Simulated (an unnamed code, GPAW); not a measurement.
# Geometry or basis: what sets the conductance of propane-1,3-diamine between two Ag chains, part 3 of 4

How well does propane-1,3-diamine between two Ag chains conduct once its atoms have relaxed, and how much do cheaper levels lose?

GPAW 26.7.0 and the unnamed code; unnamed-code plane waves; relaxation of the junction with the lead ends held; PAW set soft_1 (the session's first sound run).

So far, transmission at the Fermi level (one spin): step 3 (plane-wave reference (PBE)) 0.00171. Also open channels of the lead at the Fermi level (one spin): step 3 1.

## 4. Double-zeta polarised basis

The script solves lead and junction separately, takes H and S in the orbital basis, and joins semi-infinite leads through their self-energies; the dzp basis is the working standard.

This step: GPAW LCAO, PAW setups; Landauer transmission from Green's functions with principal layers (ASE), zero bias (GPAW 26.7.0).

Contents of run.py:

```python
import json
import numpy as np
from ase import Atoms
from ase.transport.calculators import TransportCalculator
from gpaw import GPAW, FermiDirac
from gpaw.lcao.tools import get_lcao_hamiltonian
from scipy.linalg import eigh

# The junction with lead layers at both ends, along the third cell vector
device = Atoms(
    ['Ag', 'Ag', 'Ag', 'Ag', 'Ag', 'Ag', 'Ag', 'H', 'H', 'N', 'H', 'H', 'C', 'H', 'H', 'C', 'C', 'H', 'H', 'N', 'H', 'H', 'Ag', 'Ag', 'Ag', 'Ag', 'Ag', 'Ag', 'Ag'],
    positions=[
        [5.02050, 4.50000, 1.33000],
        [5.02050, 4.50000, 3.99000],
        [5.02050, 4.50000, 6.65000],
        [5.02050, 4.50000, 9.31000],
        [5.02050, 4.50000, 11.97000],
        [5.98465, 4.54522, 14.51137],
        [4.93789, 4.51288, 16.90571],
        [3.26606, 3.67191, 18.98897],
        [3.25274, 5.30536, 18.99121],
        [3.87507, 4.49360, 19.02491],
        [5.30925, 3.61893, 20.26968],
        [5.30571, 5.38027, 20.26527],
        [4.64934, 4.49832, 20.28588],
        [3.14350, 3.61425, 21.56957],
        [3.13872, 5.38269, 21.56280],
        [3.80093, 4.50023, 21.56690],
        [4.64657, 4.50814, 22.84980],
        [5.30259, 5.39048, 22.86514],
        [5.30679, 3.62917, 22.87391],
        [3.86976, 4.51246, 24.10911],
        [3.24574, 5.32321, 24.13468],
        [3.26242, 3.68980, 24.15100],
        [4.93179, 4.55677, 26.22753],
        [5.98112, 4.63193, 28.61942],
        [5.02050, 4.50000, 31.15850],
        [5.02050, 4.50000, 33.81850],
        [5.02050, 4.50000, 36.47850],
        [5.02050, 4.50000, 39.13850],
        [5.02050, 4.50000, 41.79850]],
    cell=[[10.041, 0.0, 0.0], [0.0, 9.0, 0.0], [0.0, 0.0, 43.1285]],
    pbc=True)

# One principal layer of the lead: the first 4 atoms of the device
lead = Atoms(
    ['Ag', 'Ag', 'Ag', 'Ag'],
    positions=[
        [5.02050, 4.50000, 1.33000],
        [5.02050, 4.50000, 3.99000],
        [5.02050, 4.50000, 6.65000],
        [5.02050, 4.50000, 9.31000]],
    cell=[[10.041, 0.0, 0.0], [0.0, 9.0, 0.0], [0.0, 0.0, 10.64]],
    pbc=True)

settings = dict(mode='lcao', basis='dzp', xc='PBE', h=0.18,
                occupations=FermiDirac(0.1), maxiter=250,
                mixer=dict(beta=0.1, nmaxold=8, weight=100.0),
                convergence=dict(density=0.0001))
energies = np.arange(-2, 2 + 1e-9, 0.025)
eta = 0.0001
n1, n2 = 1, 1
# k and -k transmit alike, so half of the mesh across the current serves
mesh = [(i, j) for i in range(n1) for j in range(n2) if (i, j) <= (-i % n1, -j % n2)]
weights = np.array([1 if (i, j) == (-i % n1, -j % n2) else 2 for i, j in mesh]) / (n1 * n2)

# [... helper functions left out ...]
fermi_lead = ground_state(lead, (1, 1, 11), 'lead.txt')
fermi_device = ground_state(device, (1, 1, 2), 'device.txt')
# [... loop over the mesh left out, but for ...]
        # Shift the lead onto the potential of the device's first layer
        shift = ((H[:, 0, 0] - H0[:, 0, 0]) / S0[0, 0]).real.mean()
# [...]
kT = 8.617333e-5 * 300
bias = [0.1, 0.2, 0.5, 1.0, 1.5, 2.0]
# [... integrals and printing left out ...]
```

The run is started by

```
$ OMP_NUM_THREADS=1 OPENBLAS_NUM_THREADS=1 python run.py
```

Numbers of over 12 decimals in the logs are rounded to 6 here.

The program printed:

```text
basis functions: device 493, principal layer 108
Fermi level: lead -3.8802 eV, device -3.1473 eV; lead shifted by -0.0112 eV
largest coupling past the next layer 3.56e-05 eV, largest misfit of the first layer 0.097 eV
  E-E_F (eV)   T (one spin)  [channel counts left out]
    -2.000    1.0047e-04
    -1.975    6.1493e-05
    -1.950    3.8396e-05
    -1.925    2.4543e-05
    -1.900    1.6084e-05
    -1.875    1.0778e-05
    -1.850    7.3027e-06
    -1.825    4.8297e-06
    -1.800    2.6291e-06
    -1.775    8.8480e-07
    -1.750    7.7714e-07
    -1.725    6.7710e-07
    -1.700    5.7538e-07
    -1.675    4.6388e-07
    -1.650    3.2775e-07
    -1.625    1.3182e-07
[...]
1.825    4.1512e-03
     1.850    4.5563e-03
     1.875    5.0360e-03
     1.900    5.6049e-03
     1.925    6.2800e-03
     1.950    7.0819e-03
     1.975    8.0340e-03
     2.000    9.1639e-03
conductance at 300 K: 0.001481 G0 a cell; thermopower 4.265 uV/K
current from the zero-bias T(E) at 0.1 V: 0.011461 uA
current from the zero-bias T(E) at 0.2 V: 0.022845 uA
current from the zero-bias T(E) at 0.5 V: 0.055871 uA
current from the zero-bias T(E) at 1.0 V: 0.10567 uA
current from the zero-bias T(E) at 1.5 V: 0.15191 uA
current from the zero-bias T(E) at 2.0 V: 0.19811 uA
```

This step gave:

```yaml
conductance: 0.001481 G₀
thermopower: 4.265 μV/K
largest_coupling_past_the_next_principal_layer: 3.56e-5 eV
largest_misfit_of_the_first_principal_layer: 0.09720 eV
shift_that_aligns_the_lead: -0.01118 eV
basis_functions_of_the_junction: 493
basis_functions_of_a_principal_layer: 108
transmission_at_the_fermi_level_one_spin: 0.001486
```

One spin. Transmission, zone mean against energy, zero at the Fermi level:

```csv
energy (eV),"transmission, zone mean"
-2.000,1.0e-4
-1.800,2.6e-6
-1.600,0
-1.400,1.6e-12
-1.200,1.6e-11
-1.000,9.7e-4
-0.800,0.00128
-0.600,0.00133
-0.400,0.00143
-0.200,0.00156
0.000,0.00149
0.200,0.00126
0.400,0.00109
0.600,0.00105
0.800,0.00113
1.000,0.00131
1.200,0.00157
1.400,0.00187
1.600,0.00237
1.800,0.00381
2.000,0.00916
```

Not self-consistent under bias; the bias window is split evenly. Current through one cell, from the zero-bias transmission against bias:

| bias (V) | current through one cell, from the zero-bias transmission (nA) |
| --- | --- |
| 0.100 | 11.5 |
| 0.200 | 22.8 |
| 0.500 | 55.9 |
| 1.000 | 106 |
| 1.500 | 152 |
| 2.000 | 198 |

Table of transmission of the three most open eigenchannels by energy, zero at the Fermi level:

```
energy (eV)  channel 1  channel 2  channel 3
     -2.000     1.0e-4     1.7e-8    7.6e-10
     -1.900     1.6e-5    3.2e-10    1.9e-10
     -1.800     2.6e-6    8.4e-10    2.1e-11
     -1.700     5.8e-7          0          0
     -1.600          0          0          0
     -1.500          0          0          0
     -1.400    1.6e-12          0          0
     -1.300    7.6e-11          0          0
     -1.200    1.6e-11          0          0
     -1.100    1.2e-10          0          0
     -1.000     9.7e-4          0          0
     -0.900    0.00123          0          0
     -0.800    0.00128          0          0
     -0.700    0.00130          0          0
     -0.600    0.00133          0          0
     -0.500    0.00137          0          0
     -0.400    0.00143          0          0
     -0.300    0.00151          0          0
     -0.200    0.00156          0          0
     -0.100    0.00155          0          0
      0.000    0.00149          0          0
      0.100    0.00138          0          0
      0.200    0.00126          0          0
      0.300    0.00116          0          0
      0.400    0.00109          0          0
      0.500    0.00105          0          0
      0.600    0.00105          0          0
      0.700    0.00107          0          0
      0.800    0.00113    1.1e-12          0
      0.900    0.00121    1.4e-12          0
      1.000    0.00131    1.7e-12          0
      1.100    0.00143    2.1e-12          0
      1.200    0.00157    2.6e-12          0
      1.300    0.00171    3.3e-12          0
      1.400    0.00187    4.3e-12          0
      1.500    0.00207    5.7e-12          0
      1.600    0.00237    7.8e-12          0
      1.700    0.00288    1.1e-11          0
      1.800    0.00381    1.5e-11          0
      1.900    0.00560    2.2e-11          0
      2.000    0.00916    3.4e-11          0
```

At the Fermi level T is 0.00149 against 0.00171 in plane waves. Couplings past the next layer reach 3.6e-5 eV, small enough to drop; the matrix elements of the cell's first layer differ from the bulk lead's by up to 0.097 eV. That layer keeps its own values in the calculation, and only beyond it is the lead taken as perfect. The Fermi levels of lead and junction count from different zeros of potential, one for each periodic cell; with both set to zero, the small remaining shift is what aligns them. By hand: G = 0.001481 × 77.48 μS = 0.115 μS, a resistance of 8715 kΩ; at 0.1 V a linear junction would pass 0.0115 μA, and the integral over the bias window gives 0.0115 μA. Mott's formula, S = -(π²/3)(k_B²T/e) d ln T/dE, has the prefactor 7.33 μV/K·eV at 300 K; T = 0.001507 at -0.025 eV and 0.001462 at 0.025 eV give a slope of -0.609 per eV and S = 4.46 μV/K, beside 4.26 μV/K from the thermal integral, which interpolates the same grid.

## 5. GPAW, szp: basis = "szp(dzp)"

The second zeta is dropped, the polarisation orbitals stay.

Edit run.py of step 4 so:

```diff
@@ -55,3 +55,3 @@
 
-settings = dict(mode='lcao', basis='dzp', xc='PBE', h=0.18,
+settings = dict(mode='lcao', basis='szp(dzp)', xc='PBE', h=0.18,
                 occupations=FermiDirac(0.1), maxiter=250,
```

The program printed:

```text
basis functions: device 295, principal layer 60
Fermi level: lead -3.8296 eV, device -3.0932 eV; lead shifted by -0.0110 eV
largest coupling past the next layer 3.56e-05 eV, largest misfit of the first layer 0.097 eV
  E-E_F (eV)   T (one spin)  channels
    -2.000    1.3017e-04    3.0000
    -1.975    7.8946e-05    3.0000
    -1.950    4.8806e-05    3.0000
[...]
1.975    3.7991e-02    1.0000
     2.000    4.2606e-02    1.0000
conductance at 300 K: 0.0016938 G0 a cell; thermopower 0.9863 uV/K
current from the zero-bias T(E) at 0.1 V: 0.013107 uA
current from the zero-bias T(E) at 0.2 V: 0.026117 uA
current from the zero-bias T(E) at 0.5 V: 0.063773 uA
current from the zero-bias T(E) at 1.0 V: 0.12078 uA
current from the zero-bias T(E) at 1.5 V: 0.17628 uA
current from the zero-bias T(E) at 2.0 V: 0.23948 uA
```

Numbers from this step:

| Property | Result |
| --- | --- |
| conductance | 0.001694 G₀ |
| largest misfit of the first principal layer | 0.09727 eV |
| shift that aligns the lead | -0.01096 eV |
| basis functions of the junction | 295 |
| basis functions of a principal layer | 60 |
| transmission at the Fermi level (one spin) | 0.001700 |

One spin. Table of transmission, zone mean by energy, zero at the Fermi level:

```
energy (eV)  transmission, zone mean
     -2.000                   1.3e-4
     -1.900                   2.0e-5
     -1.800                   4.9e-6
     -1.700                   6.6e-7
     -1.600                   1.4e-7
     -1.500                        0
     -1.400                        0
     -1.300                  1.5e-11
     -1.200                  2.0e-12
     -1.100                  5.2e-11
     -1.000                   6.6e-4
     -0.900                   9.0e-4
     -0.800                  0.00101
     -0.700                  0.00109
     -0.600                  0.00116
     -0.500                  0.00125
     -0.400                  0.00137
     -0.300                  0.00150
     -0.200                  0.00163
     -0.100                  0.00170
      0.000                  0.00170
      0.100                  0.00165
      0.200                  0.00159
      0.300                  0.00153
      0.400                  0.00152
      0.500                  0.00156
      0.600                  0.00166
      0.700                  0.00183
      0.800                  0.00208
      0.900                  0.00243
      1.000                  0.00289
      1.100                  0.00348
      1.200                  0.00423
      1.300                  0.00517
      1.400                  0.00636
      1.500                  0.00792
      1.600                   0.0101
      1.700                   0.0134
      1.800                   0.0186
      1.900                   0.0274
      2.000                   0.0426
```

The conductance, 0.00169 G₀, lies 14 % above that of the dzp run.

## 6. Minimal basis

The minimal basis is the cheapest rung: no second zeta and no polarisation.

Edit run.py of step 5 so:

```diff
@@ -55,3 +55,3 @@
 
-settings = dict(mode='lcao', basis='szp(dzp)', xc='PBE', h=0.18,
+settings = dict(mode='lcao', basis='sz(dzp)', xc='PBE', h=0.18,
                 occupations=FermiDirac(0.1), maxiter=250,
```

The program printed:

```text
basis functions: device 198, principal layer 48
Fermi level: lead -3.8324 eV, device -3.0379 eV; lead shifted by -0.0112 eV
largest coupling past the next layer 3.59e-05 eV, largest misfit of the first layer 0.098 eV
  E-E_F (eV)   T (one spin)  channels
    -2.000    4.2215e-03    3.0000
    -1.975    1.8967e-03    3.0000
    -1.950    9.4397e-04    3.0000
[...]
1.975    5.8176e-02    1.0000
     2.000    6.6811e-02    1.0000
conductance at 300 K: 0.0015257 G0 a cell; thermopower 0.04342 uV/K
current from the zero-bias T(E) at 0.1 V: 0.01181 uA
current from the zero-bias T(E) at 0.2 V: 0.023551 uA
current from the zero-bias T(E) at 0.5 V: 0.057787 uA
current from the zero-bias T(E) at 1.0 V: 0.1107 uA
current from the zero-bias T(E) at 1.5 V: 0.16368 uA
current from the zero-bias T(E) at 2.0 V: 0.22693 uA
```

This step gave:

```
conductance                                    : 0.001526 G₀
largest coupling past the next principal layer : 3.59e-5 eV
largest misfit of the first principal layer    : 0.09752 eV
shift that aligns the lead                     : -0.01121 eV
basis functions of the junction                : 198
basis functions of a principal layer           : 48
transmission at the Fermi level (one spin)     : 0.001530
```

One spin. Transmission, zone mean against energy, zero at the Fermi level:

```csv
energy (eV),"transmission, zone mean"
-2.000,0.00422
-1.900,2.9e-4
-1.800,4.3e-5
-1.700,1.2e-5
-1.600,4.3e-6
-1.500,1.2e-6
-1.400,0
-1.300,0
-1.200,0
-1.100,1.3e-11
-1.000,5.6e-4
-0.900,7.4e-4
-0.800,8.5e-4
-0.700,9.3e-4
-0.600,1.0e-3
-0.500,0.00109
-0.400,0.00120
-0.300,0.00133
-0.200,0.00144
-0.100,0.00151
0.000,0.00153
0.100,0.00151
0.200,0.00148
0.300,0.00147
0.400,0.00149
0.500,0.00155
0.600,0.00168
0.700,0.00188
0.800,0.00217
0.900,0.00259
1.000,0.00314
1.100,0.00387
1.200,0.00483
1.300,0.00605
1.400,0.00764
1.500,0.00978
1.600,0.0128
1.700,0.0175
1.800,0.0252
1.900,0.0394
2.000,0.0668
```

The conductance, 0.00153 G₀, lies 3.0 % above that of the dzp run.

## 7. LDA in the dzp basis: xc = "LDA"

Back in the dzp basis, the functional changes from PBE to LDA, to set the spread between functionals beside that between bases.

Edit run.py of step 6 so:

```diff
@@ -55,3 +55,3 @@
 
-settings = dict(mode='lcao', basis='sz(dzp)', xc='PBE', h=0.18,
+settings = dict(mode='lcao', basis='dzp', xc='LDA', h=0.18,
                 occupations=FermiDirac(0.1), maxiter=250,
```

The program printed:

```text
basis functions: device 493, principal layer 108
Fermi level: lead -4.2902 eV, device -3.5282 eV; lead shifted by -0.0120 eV
largest coupling past the next layer 3.39e-05 eV, largest misfit of the first layer 0.104 eV
  E-E_F (eV)   T (one spin)  [channel counts left out]
    -2.000    6.0313e-04
    -1.975    3.6599e-04
    -1.950    2.2744e-04
[...]
1.975    4.7882e-03
     2.000    5.2624e-03
conductance at 300 K: 0.0016932 G0 a cell; thermopower 4.597 uV/K
current from the zero-bias T(E) at 0.1 V: 0.013103 uA
current from the zero-bias T(E) at 0.2 V: 0.026111 uA
current from the zero-bias T(E) at 0.5 V: 0.063758 uA
current from the zero-bias T(E) at 1.0 V: 0.12009 uA
current from the zero-bias T(E) at 1.5 V: 0.17183 uA
current from the zero-bias T(E) at 2.0 V: 0.22119 uA
```

This step gave:

* conductance: 0.001693 G₀
* thermopower: 4.597 μV/K
* largest coupling past the next principal layer: 3.39e-5 eV
* largest misfit of the first principal layer: 0.1038 eV
* shift that aligns the lead: -0.01203 eV
* basis functions of the junction: 493
* basis functions of a principal layer: 108
* transmission at the Fermi level (one spin): 0.001699

One spin. Table of transmission, zone mean by energy, zero at the Fermi level:

```csv
energy (eV),"transmission, zone mean"
-2.000,6.0e-4
-1.900,9.4e-5
-1.800,2.1e-5
-1.700,7.2e-6
-1.600,1.9e-6
-1.500,4.9e-7
-1.400,0
-1.300,1.5e-11
-1.200,1.3e-10
-1.100,7.9e-12
-1.000,8.4e-4
-0.900,0.00127
-0.800,0.00139
-0.700,0.00145
-0.600,0.00150
-0.500,0.00155
-0.400,0.00163
-0.300,0.00172
-0.200,0.00178
-0.150,0.00179
-0.100,0.00178
0.000,0.00170
0.100,0.00157
0.200,0.00143
0.300,0.00131
0.400,0.00122
0.500,0.00118
0.600,0.00117
0.700,0.00120
0.800,0.00126
0.900,0.00134
1.000,0.00145
1.100,0.00157
1.200,0.00170
1.300,0.00183
1.400,0.00195
1.500,0.00209
1.600,0.00226
1.700,0.00252
1.800,0.00296
1.900,0.00376
2.000,0.00526
```

The conductance, 0.00169 G₀, lies 14 % above that of the dzp run.

## 8. The structure as built: geometry = "as built"

The dzp basis with PBE on the structure as first built shows what the relaxation was worth.

Edit run.py of step 7 so:

```diff
@@ -17,21 +17,21 @@
         [5.02050, 4.50000, 11.97000],
-        [5.98465, 4.54522, 14.51137],
-        [4.93789, 4.51288, 16.90571],
-        [3.26606, 3.67191, 18.98897],
-        [3.25274, 5.30536, 18.99121],
-        [3.87507, 4.49360, 19.02491],
-        [5.30925, 3.61893, 20.26968],
-        [5.30571, 5.38027, 20.26527],
-        [4.64934, 4.49832, 20.28588],
-        [3.14350, 3.61425, 21.56957],
-        [3.13872, 5.38269, 21.56280],
-        [3.80093, 4.50023, 21.56690],
-        [4.64657, 4.50814, 22.84980],
-        [5.30259, 5.39048, 22.86514],
-        [5.30679, 3.62917, 22.87391],
-        [3.86976, 4.51246, 24.10911],
-        [3.24574, 5.32321, 24.13468],
-        [3.26242, 3.68980, 24.15100],
-        [4.93179, 4.55677, 26.22753],
-        [5.98112, 4.63193, 28.61942],
+        [5.02050, 4.50000, 14.63000],
+        [5.02050, 4.50000, 17.29000],
+        [3.33807, 3.68582, 19.09645],
+        [3.33807, 5.31417, 19.09645],
+        [3.95164, 4.50000, 19.09764],
+        [5.41922, 3.61774, 20.29305],
+        [5.41922, 5.38226, 20.29306],
+        [4.77006, 4.50000, 20.30583],
+        [3.25000, 3.61695, 21.56425],
+        [3.25000, 5.38303, 21.56425],
+        [3.90211, 4.49999, 21.56425],
+        [4.77006, 4.49999, 22.82266],
+        [5.41922, 5.38225, 22.83544],
+        [5.41922, 3.61773, 22.83544],
+        [3.95164, 4.50000, 24.03086],
+        [3.33807, 5.31417, 24.03205],
+        [3.33807, 3.68582, 24.03205],
+        [5.02050, 4.50000, 25.83850],
+        [5.02050, 4.50000, 28.49850],
         [5.02050, 4.50000, 31.15850],
@@ -55,3 +55,3 @@
 
-settings = dict(mode='lcao', basis='dzp', xc='LDA', h=0.18,
+settings = dict(mode='lcao', basis='dzp', xc='PBE', h=0.18,
                 occupations=FermiDirac(0.1), maxiter=250,
```

The program printed:

```text
basis functions: device 493, principal layer 108
Fermi level: lead -3.8802 eV, device -3.1450 eV; lead shifted by -0.0091 eV
largest coupling past the next layer 3.56e-05 eV, largest misfit of the first layer 0.077 eV
  E-E_F (eV)   T (one spin)  [channel counts left out]
    -2.000    4.8022e-03
    -1.975    3.5581e-03
    -1.950    2.5650e-03
[...]
1.975    8.7906e-02
     2.000    1.2221e-01
conductance at 300 K: 0.0043886 G0 a cell; thermopower 17.49 uV/K
current from the zero-bias T(E) at 0.1 V: 0.034 uA
current from the zero-bias T(E) at 0.2 V: 0.067984 uA
current from the zero-bias T(E) at 0.5 V: 0.16954 uA
current from the zero-bias T(E) at 1.0 V: 0.33865 uA
current from the zero-bias T(E) at 1.5 V: 0.52765 uA
current from the zero-bias T(E) at 2.0 V: 0.73973 uA
```

This step gave:

* conductance: 0.004389 G₀
* thermopower: 17.49 μV/K
* largest coupling past the next principal layer: 3.56e-5 eV
* largest misfit of the first principal layer: 0.07678 eV
* shift that aligns the lead: -0.009089 eV
* transmission at the Fermi level (one spin): 0.004391

One spin. Transmission, zone mean against energy, zero at the Fermi level:

```csv
energy (eV),"transmission, zone mean"
-2.000,0.00480
-1.900,0.00126
-1.800,2.0e-4
-1.700,2.0e-5
-1.600,0
-1.500,0
-1.400,0
-1.300,1.1e-12
-1.200,3.7e-12
-1.100,5.5e-4
-1.000,0.0106
-0.900,0.0112
-0.875,0.0112
-0.800,0.0109
-0.700,0.0100
-0.600,0.00899
-0.500,0.00812
-0.400,0.00748
-0.300,0.00694
-0.200,0.00630
-0.100,0.00543
0.000,0.00439
0.100,0.00334
0.200,0.00244
0.300,0.00173
0.400,0.00119
0.500,8.0e-4
0.600,5.1e-4
0.700,2.9e-4
0.800,1.4e-4
0.900,3.8e-5
1.000,3.0e-7
1.100,2.6e-5
1.200,1.1e-4
1.300,2.3e-4
1.400,3.2e-4
1.500,3.0e-4
1.600,8.7e-5
1.700,1.5e-4
1.800,0.00395
1.900,0.0278
2.000,0.122
```

The conductance, 0.00439 G₀, lies 196 % above that of the dzp run.

## 9. Cost and result by level

Times are wall times on the hardware named with each run. The series side by side:

| no. | run | conductance (G₀) | time | memory (GiB) |
| --- | --- | --- | --- | --- |
| 1 | pw PBE | 0.001710 | 3.4 min | 6.2 |
| 2 | dzp | 0.001481 | – | – |
| 3 | szp | 0.001694 | – | – |
| 4 | sz | 0.001526 | – | – |
| 5 | dzp LDA | 0.001693 | – | – |
| 6 | asbuilt | 0.004389 | – | – |

(Continued in part 4 of 4.)

[Logs are printed without paths, hosts, clocks, repeated set-up lines and the standing remarks that a program may print on its own settings, such as how far it seeks lower states.]

[Hosts, paths, dates, database ids (printed as entryN), source tags and the programs' standing remarks are cut or masked in the printed files.]
